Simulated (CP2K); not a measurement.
# NEXAFS of vinyl chloride from linear-response TDDFT, part 2 of 2

Wanted: line positions and strengths at the C K edge of vinyl chloride.

CP2K 2026.2; core excitations of vinyl chloride by linear-response TDDFT with core-valence separation.

So far. Step 2 (Relaxing the start structure): The optimisation converged. Bond lengths (Å): C1–C2 1.332, C2–Cl3 1.739, C–H 1.089. Step 4 (GW2X correction, C K edge): Against PBEh(45%) in aug-pc-2, the leading lines move by +5.21 eV (C1, to 285.88) and +4.89 eV (C2, to 286.88).

## Step 5: Another functional, C K edge

Level of this step: core excitations by linear-response TDDFT with core-valence separation, all-electron GAPW, PBE0 (CP2K).

Changed: functional from PBEh(45%) to PBE0.

Input file run.inp:

```
&GLOBAL
  PROJECT mol
  RUN_TYPE ENERGY
  PRINT_LEVEL LOW
  PREFERRED_DIAG_LIBRARY SCALAPACK
&END GLOBAL
&FORCE_EVAL
  &DFT
    BASIS_SET_FILE_NAME EMSL_BASIS_SETS
    POTENTIAL_FILE_NAME POTENTIAL
    AUTO_BASIS RI_XAS MEDIUM
    CHARGE 0
    &MGRID
      CUTOFF 300
      REL_CUTOFF 50
      NGRIDS 5
    &END MGRID
    &QS
      METHOD GAPW
    &END QS
    &POISSON
      PERIODIC NONE
      PSOLVER WAVELET
    &END POISSON
    &SCF
      SCF_GUESS ATOMIC
      EPS_SCF 1.0E-07
      MAX_SCF 60
    &END SCF
    &XC
      &XC_FUNCTIONAL
        &HYB_GGA_XC_PBEH
        &END HYB_GGA_XC_PBEH
      &END XC_FUNCTIONAL
      &HF
        FRACTION 0.25
        &MEMORY
          MAX_MEMORY 3000
        &END MEMORY
      &END HF
    &END XC
    &XAS_TDP
      &DONOR_STATES
        DEFINE_EXCITED BY_INDEX
        ATOM_LIST 1 2
        STATE_TYPES 1s 1s
        N_SEARCH 7
        LOCALIZE
      &END DONOR_STATES
      TAMM_DANCOFF T
      N_EXCITED 30
      GRID C 150 200
      &KERNEL
        RI_REGION 3
        &XC_FUNCTIONAL
          &HYB_GGA_XC_PBEH
          &END HYB_GGA_XC_PBEH
        &END XC_FUNCTIONAL
        &EXACT_EXCHANGE
          FRACTION 0.25
        &END EXACT_EXCHANGE
      &END KERNEL
    &END XAS_TDP
    &LOCALIZE
    &END LOCALIZE
  &END DFT
  &SUBSYS
    &CELL
      ABC 12 12 12
      PERIODIC NONE
    &END CELL
    &TOPOLOGY
      &CENTER_COORDINATES
      &END CENTER_COORDINATES
    &END TOPOLOGY
    &COORD
      C    -0.733595   -0.133533   -0.036968
      C     0.538411    0.254793    0.030194
      Cl    1.877964   -0.853920    0.069618
      H    -1.019391   -1.183201   -0.073726
      H    -1.520016    0.620210   -0.057582
      H     0.856627    1.295651    0.068464
    &END COORD
    &KIND C
      BASIS_SET aug-pc-2
      POTENTIAL ALL
    &END KIND
    &KIND Cl
      BASIS_SET aug-pc-2
      POTENTIAL ALL
    &END KIND
    &KIND H
      BASIS_SET aug-pc-2
      POTENTIAL ALL
    &END KIND
  &END SUBSYS
&END FORCE_EVAL
```

On the command line:

```
OMP_NUM_THREADS=2 cp2k.psmp -i run.inp -o run.out
```

Numbers of over 12 decimals in the logs are rounded to 6 here.

The program printed:

```text
 [... SCF ...]
 Total energy:                                              -537.993835
 [...]
  # Start of calculations for donor state of type 1s for atom   1 of kind C
    The following localized MO(s) have been associated with the donor state(s)
    based on the overlap with the components of a minimal STO basis:
                                             Spin   MO index     overlap(sum)
                                                1          3          1.00012
[...]
Mulliken population analysis retricted to the associated MO(s) yields:
                                                  Spin  MO index     charge
                                                     1         2      1.001
    Calculations done:
    First singlet XAS excitation energy (eV):                276.616536
  !===========================================================================!
  !     End of TDDFPT driven X-rays absorption spectroscopy calculations      !
  !===========================================================================!
 ENERGY| Total FORCE_EVAL ( QS ) energy [hartree]           -537.993835
```

Elapsed: 74 s, on 2 threads of Arm Neoverse V2, shared host; peak memory 2.5 GiB.

Against PBEh(45%) in aug-pc-2, the leading lines move by -5.43 eV (C1, to 275.24) and -5.37 eV (C2, to 276.62); the strength of C1's goes from 0.0528 to 0.0400. The next line of C1 over the strength cut lies 2.23 eV higher, against 3.36.

## Step 6: Another basis, C K edge

Changed: basis from aug-pc-2 to aug-pc-1.

Input file run.inp:

```
&GLOBAL
  PROJECT mol
  RUN_TYPE ENERGY
  PRINT_LEVEL LOW
  PREFERRED_DIAG_LIBRARY SCALAPACK
&END GLOBAL
&FORCE_EVAL
  &DFT
    BASIS_SET_FILE_NAME EMSL_BASIS_SETS
    POTENTIAL_FILE_NAME POTENTIAL
    AUTO_BASIS RI_XAS MEDIUM
    CHARGE 0
    &MGRID
      CUTOFF 300
      REL_CUTOFF 50
      NGRIDS 5
    &END MGRID
    &QS
      METHOD GAPW
    &END QS
    &POISSON
      PERIODIC NONE
      PSOLVER WAVELET
    &END POISSON
    &SCF
      SCF_GUESS ATOMIC
      EPS_SCF 1.0E-07
      MAX_SCF 60
    &END SCF
    &XC
      &XC_FUNCTIONAL
        &HYB_GGA_XC_PBEH
          _BETA 0.45
        &END HYB_GGA_XC_PBEH
      &END XC_FUNCTIONAL
      &HF
        FRACTION 0.45
        &MEMORY
          MAX_MEMORY 3000
        &END MEMORY
      &END HF
    &END XC
    &XAS_TDP
      &DONOR_STATES
        DEFINE_EXCITED BY_INDEX
        ATOM_LIST 1 2
        STATE_TYPES 1s 1s
        N_SEARCH 7
        LOCALIZE
      &END DONOR_STATES
      TAMM_DANCOFF T
      N_EXCITED 30
      GRID C 150 200
      &KERNEL
        RI_REGION 3
        &XC_FUNCTIONAL
          &HYB_GGA_XC_PBEH
            _BETA 0.45
          &END HYB_GGA_XC_PBEH
        &END XC_FUNCTIONAL
        &EXACT_EXCHANGE
          FRACTION 0.45
        &END EXACT_EXCHANGE
      &END KERNEL
    &END XAS_TDP
    &LOCALIZE
    &END LOCALIZE
  &END DFT
  &SUBSYS
    &CELL
      ABC 12 12 12
      PERIODIC NONE
    &END CELL
    &TOPOLOGY
      &CENTER_COORDINATES
      &END CENTER_COORDINATES
    &END TOPOLOGY
    &COORD
      C    -0.733595   -0.133533   -0.036968
      C     0.538411    0.254793    0.030194
      Cl    1.877964   -0.853920    0.069618
      H    -1.019391   -1.183201   -0.073726
      H    -1.520016    0.620210   -0.057582
      H     0.856627    1.295651    0.068464
    &END COORD
    &KIND C
      BASIS_SET aug-pc-1
      POTENTIAL ALL
    &END KIND
    &KIND Cl
      BASIS_SET aug-pc-1
      POTENTIAL ALL
    &END KIND
    &KIND H
      BASIS_SET aug-pc-1
      POTENTIAL ALL
    &END KIND
  &END SUBSYS
&END FORCE_EVAL
```

The program printed:

```text
 [... SCF ...]
 Total energy:                                              -537.962016
 [...]
  # Start of calculations for donor state of type 1s for atom   1 of kind C
    The following localized MO(s) have been associated with the donor state(s)
    based on the overlap with the components of a minimal STO basis:
                                             Spin   MO index     overlap(sum)
                                                1          3          0.99394
[...]
Mulliken population analysis retricted to the associated MO(s) yields:
                                                  Spin  MO index     charge
                                                     1         2      0.992
    Calculations done:
    First singlet XAS excitation energy (eV):                282.003774
  !===========================================================================!
  !     End of TDDFPT driven X-rays absorption spectroscopy calculations      !
  !===========================================================================!
 ENERGY| Total FORCE_EVAL ( QS ) energy [hartree]           -537.962016
```

The job ended after 39 s (2 threads; peak memory 1.2 GiB).

Against PBEh(45%) in aug-pc-2, the leading lines move by +0.03 eV (C1, to 280.70) and +0.01 eV (C2, to 282.00).

| atom | energy (eV) | states | strength, one atom |
| --- | --- | --- | --- |
| C1 (bonded to C and 2 H) | 280.70 | 1 | 0.0528 |
|  | 284.07 | 1 | 0.0077 |
|  | 284.29 | 1 | 0.0170 |
|  | 284.89 | 1 | 0.0017 |
| C2 (bonded to C, Cl and H) | 282.00 | 1 | 0.0579 |
|  | 283.85 | 1 | 0.0543 |
|  | 285.49 | 1 | 0.0119 |
|  | 286.46 | 1 | 0.0016 |

## Step 7: The C K edge level by level

| level | exact exchange (%) | C1 (eV) | C2 (eV) |
| --- | --- | --- | --- |
| PBE0 | 25 | 275.24 | 276.62 |
| PBEh(45%) | 45 | 280.67 | 281.99 |
| PBEh(45%) + GW2X | 45 | 285.88 | 286.88 |

Leading lines.

## Step 8: Summary of results

| Item | Value |
| --- | --- |
| C 1s ionisation energy, PBEh(45%) + GW2X | C1 291.33 and C2 292.50 eV |
| C K edge, leading lines, PBEh(45%) + GW2X | C1 285.88 eV and C2 286.88 eV |

At the C K edge the leading line of C1 moves from 275.2 eV (PBE0) to 280.7 eV (PBEh(45%)); with GW2X it lies at 285.9 eV (PBEh(45%)). At PBEh(45%) + GW2X the leading lines run from C1 (bonded to C and 2 H) to C2 (bonded to C, Cl and H) over 1.00 eV. Runs at the Cl K edge aren't shown: these contracted bases don't describe a second-row 1s level, and GW2X moved it by tens of eV. Lines are vertical, at one geometry, with no vibrational structure. GW2X ionisation energies and lines can be off by 1 to 2 eV either way, and a good line position may hide errors that cancel. These values hold no scalar relativity, about 0.1 eV for C 1s. Rydberg lines, and the discretised continuum above threshold, depend on the basis and the box.

[Banner, clock and machine lines of the logs are left out without a mark of their own.]

[Logs are printed without paths, hosts, clocks, repeated set-up lines and the standing remarks that a program may print on its own settings, such as how far it seeks lower states.]

[Hosts, paths, dates, database ids (printed as entryN), source tags and the programs' standing remarks are cut or masked in the printed files.]
